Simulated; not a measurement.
# Amorphous Li3PO4: valence band and core levels, part 3 of 3

Aim: make a small model of amorphous Li3PO4 and see how disorder spreads its core levels and valence spectrum.

DFT, PBE, plane-wave PAW, default files, scalar-relativistic.

So far. Step 5 (Dynamics at 300 K): Beyond half the shortest lattice vector, 3.5 Å, g(r) counts periodic images.

## 7. Valence states (continued)

Valence density in the ab plane at fractional z = 0.942, with atoms of Li and P and O within 0.2 Å of it. It is the smooth field of the valence electrons, not physical close to the nuclei.

Values in e/Å³, 11 rows by 16 columns, each cell a mean:
```
0.1 0.1 0.1 0.1 0.2 0.5 0.4 0.3 0.6 0.4 0.2 0.1 0.1 0.7 1.2 0.2
0.1 0.1 0.1 0.1 0.2 0.4 0.5 0.5 0.4 0.2 0.1 0.1 0.0 0.0 0.1 0.1
0.0 0.1 0.2 0.1 0.1 0.1 0.1 0.1 0.1 0.1 0.1 0.3 0.3 0.2 0.1 0.0
0.1 0.1 0.1 0.0 0.0 0.0 0.0 0.0 0.0 0.1 0.8 3.3 3.8 1.2 0.3 0.1
0.3 0.1 0.1 0.0 0.0 0.0 0.0 0.0 0.0 0.2 1.0 4.1 4.6 1.9 0.6 0.4
0.5 0.2 0.1 0.0 0.0 0.0 0.0 0.0 0.1 0.2 0.2 0.6 1.0 0.8 0.3 0.4
0.3 0.1 0.0 0.0 0.0 0.0 0.0 0.3 4.5 3.5 0.3 0.3 0.7 1.1 0.7 0.5
0.1 0.0 0.0 0.1 0.2 0.4 0.4 0.3 1.7 1.3 0.2 0.9 3.7 3.9 1.4 0.4
0.0 0.0 0.0 0.2 1.3 4.1 3.6 0.9 0.2 0.1 0.1 0.7 2.9 3.1 1.0 0.2
0.0 0.0 0.0 0.2 1.2 3.9 3.5 1.1 0.3 0.1 0.1 0.1 0.3 0.4 0.2 0.1
0.1 0.0 0.0 0.1 0.3 0.8 0.9 0.6 0.4 0.3 0.1 0.1 0.1 1.8 3.2 0.5
```
Columns run along a (7.0 Å), rows up along b (7.0 Å). Atoms in or near the plane, at fractional coordinates: Li at (0.54, 0.37), P at (0.44, 0.96), P at (0.90, 0.46), O at (0.35, 0.17), O at (0.74, 0.62).

Recipe: projected DOS times atomic cross section and asymmetry factor (linear light, 10° from the polarisation), occupied states only, Fermi edge at 300 K, a Lorentzian width of 0.05 eV growing by 0 eV per eV of binding energy, and a resolution of 0.1 eV. Curves are cut 10 eV under the photon energy, above any shell that the free atom's threshold puts out of reach, or at the lower edge of the window: 11.2 eV at 21.2 eV, 24.5 eV at 100 eV, 24.5 eV at 1486.7 eV, 24.5 eV at 5950 eV and 24.5 eV at 8047.8 eV. A star in tables and legends marks shells that hold the states left over by the projection (1.5 % of the filled ones), a stand-in for orbitals that the files don't project on. Matrix elements of the solid and inelastic losses aren't modelled, nor non-dipole terms, which matter above 3 keV.

How the area divides among the shells (%):

| shell | 21.2 eV | 100 eV | 1486.7 eV | 5950 eV | 8047.8 eV |
| --- | --- | --- | --- | --- | --- |
| O 2s | 0.0 | 26.2 | 79.4 | 81.1 | 80.4 |
| O 2p | 97.5 | 69.4 | 7.9 | 1.6 | 1.1 |
| P 3s | 0.1 | 1.5 | 9.6 | 16.3 | 17.7 |
| P 3p | 1.5 | 2.7 | 3.0 | 1.0 | 0.8 |

Cross sections used, in Mb an electron:

| shell | 21.2 eV | 100 eV | 1486.7 eV | 5950 eV | 8047.8 eV |
| --- | --- | --- | --- | --- | --- |
| O 2s | - | 0.26 | 9.4e-4 | 1.8e-5 | 7.3e-6 |
| O 2p | 2.7 | 0.29 | 6.3e-5 | 3.1e-7 | 9.4e-8 |
| P 3s | 0.075 | 0.097 | 7.5e-4 | 2.4e-5 | 1.1e-5 |
| P 3p | 0.40 | 0.10 | 1.6e-4 | 1.5e-6 | 4.8e-7 |

The largest force component on a free atom is 0.037 eV/Å, a little over the usual target of 0.03 eV/Å.

## 8. Core holes

Core levels are what XPS measures. Each chosen atom gets a core hole in a self-consistent pass of its own.

Input file input.yaml:

```yaml
crystal:
  lattice:
    - [7.0445875926, 0.0, 0.0]
    - [0.0, 7.0445875926, 0.0]
    - [0.0, 0.0, 7.0445875926]
  atoms:
    - { symbol: Li_h, position: [0.6595260823, 0.6847998251, 0.7068364391] }
    - { symbol: Li_h, position: [0.1954855062, 0.263521193, 0.7156405747] }
    - { symbol: Li, position: [0.1385798286, 0.7573245754, 1.0280618131] }
    - { symbol: Li, position: [0.1915836164, 0.1041106693, 0.2335074048] }
    - { symbol: Li, position: [0.0594298754, 0.5170797565, 0.4811262211] }
    - { symbol: Li, position: [0.6167037398, 0.9969311018, 0.5149198748] }
    - { symbol: Li, position: [0.8488904919, 0.7398759048, 0.1935586518] }
    - { symbol: Li, position: [-0.1585103903, 0.1385210128, 0.2334145627] }
    - { symbol: Li, position: [0.5420311225, 0.3706178826, 0.9415255928] }
    - { symbol: Li, position: [0.8758275954, 0.006117098, 0.9103246046] }
    - { symbol: Li, position: [0.459385735, 0.8276081167, 0.2510016735] }
    - { symbol: Li, position: [0.7864723152, 0.2748366802, 0.6828675855] }
    - { symbol: P_h, position: [0.4861008884, 0.3875917344, 0.4533069226] }
    - { symbol: P_h, position: [0.4370658836, 0.9649197515, -0.0829431018] }
    - { symbol: P, position: [0.1729426213, 0.8502284938, 0.5720862185] }
    - { symbol: P, position: [0.9023661035, 0.4636800855, 0.9552740079] }
    - { symbol: O_h, position: [0.3542586859, 0.1711288529, -0.081106144] }
    - { symbol: O_h, position: [0.6751071588, 0.7139687797, 0.4055796256] }
    - { symbol: O, position: [0.0413496824, 0.5112735981, 0.1180922285] }
    - { symbol: O, position: [0.6143704295, -0.0438974302, 0.7816111725] }
    - { symbol: O, position: [-0.0014685758, 0.9458196875, 0.1338605083] }
    - { symbol: O, position: [0.2714541345, 0.3564024277, 0.446497677] }
    - { symbol: O, position: [0.8015098914, 0.2670954444, -0.0236587693] }
    - { symbol: O, position: [0.2744818319, 0.8262581105, 0.7865589608] }
    - { symbol: O, position: [0.0325433442, 0.0307130359, 0.6585049978] }
    - { symbol: O, position: [0.3230812896, -0.0500837912, 0.4444985509] }
    - { symbol: O, position: [0.5608712283, 0.4271426782, 0.6546233606] }
    - { symbol: O, position: [0.5159832482, 0.5881462385, 0.3346814443] }
    - { symbol: O, position: [0.7415525566, 0.6151304258, 0.956898193] }
    - { symbol: O, position: [0.5990388344, 0.2327660662, 0.3521207333] }
    - { symbol: O, position: [-0.000377511, 0.456921924, 0.7550051786] }
    - { symbol: O, position: [-0.1059251155, 0.1034449163, 0.515771624] }
kpoints:
  mp_grid: { grid: [2, 2, 2] }
scf:
  occupations: { method: fermi_dirac, width: 0.03 }
  n_extra_bands: 24
hamiltonian:
  xc: pbe
  pseudopotentials: { kind: paw }
output:
  forces: true
  core_levels:
    shells: { Li_h: "1s", P_h: "2p", O_h: "1s" }
    counted_from: conduction_bottom
    add_spin: false
```

Command:

```console
$ dft run input.yaml --threads 3 --pin off --max-ram 8192MiB --backend cpu --events-out ev --progress --plain --runs-dir out
```

Run time: 0.32 s. Hardware: 3 threads of Intel Xeon at 2.80GHz (Skylake/Cascade Lake), shared host; peak memory 0.12 GiB.

The program refused the input before any cycle.

The program's message: “Error: pseudopotential record <dir> output.core_levels.shells: no 1s core hole can be made of this Li record: its frozen core holds no 1s shell, nor is that a full one between the 1s and the outermost …”

## 9. Results

| Quantity | Value |
| --- | --- |
| strongest listed peak within 13 eV of the zero, at 1486.7 eV | 8.1 eV binding, mostly O 2s |
| strongest listed peak within 13 eV of the zero, at 21.2 eV | 3.7 eV binding, mostly O 2p |

A full set of core levels wasn't obtained: the run with holes failed. At 21.2 eV the valence spectrum has its highest listed peaks within 10.8 eV at 1.7 eV (O 2p), 2.0 eV (O 2p), 2.8 eV (O 2p), 3.7 eV (O 2p) and 5.7 eV (O 2p). At 1486.7 eV the valence spectrum has its highest listed peaks within 13 eV at 5.7 eV (O 2s), 8.1 eV (O 2s), 9.2 eV (O 2s) and 10.5 eV (P 3s), and the deeper O 2s line at 18.5 eV is higher still. The shell named is the one with most of the intensity, cross sections included, not always the one with most states there. In the main run, from 1486.7 eV towards hard X-rays the P 3s share grows by 8 points, as its cross section falls more slowly with photon energy than those of the shells it gains on. The spectra rest on a 2×2×2 mesh, so closely spaced maxima can be ripples of the mesh. The dynamics last under a picosecond in a cell of a few dozen atoms, so the model holds more coordination defects than a real glass. The relaxed model holds 2 O–O bonds under 1.6 Å, peroxide defects that a slower quench would remove.

[Logs are printed without paths, hosts, clocks, repeated set-up lines and the standing remarks that a program may print on its own settings, such as how far it seeks lower states.]

[Hosts, paths, dates, database ids (printed as entryN), source tags and the programs' standing remarks are cut or masked in the printed files.]

[Maps of the electrostatic potential energy from the program leave out the sawtooth potential of an applied field or a dipole correction, so their vacuum need not be flat; work functions include it.]
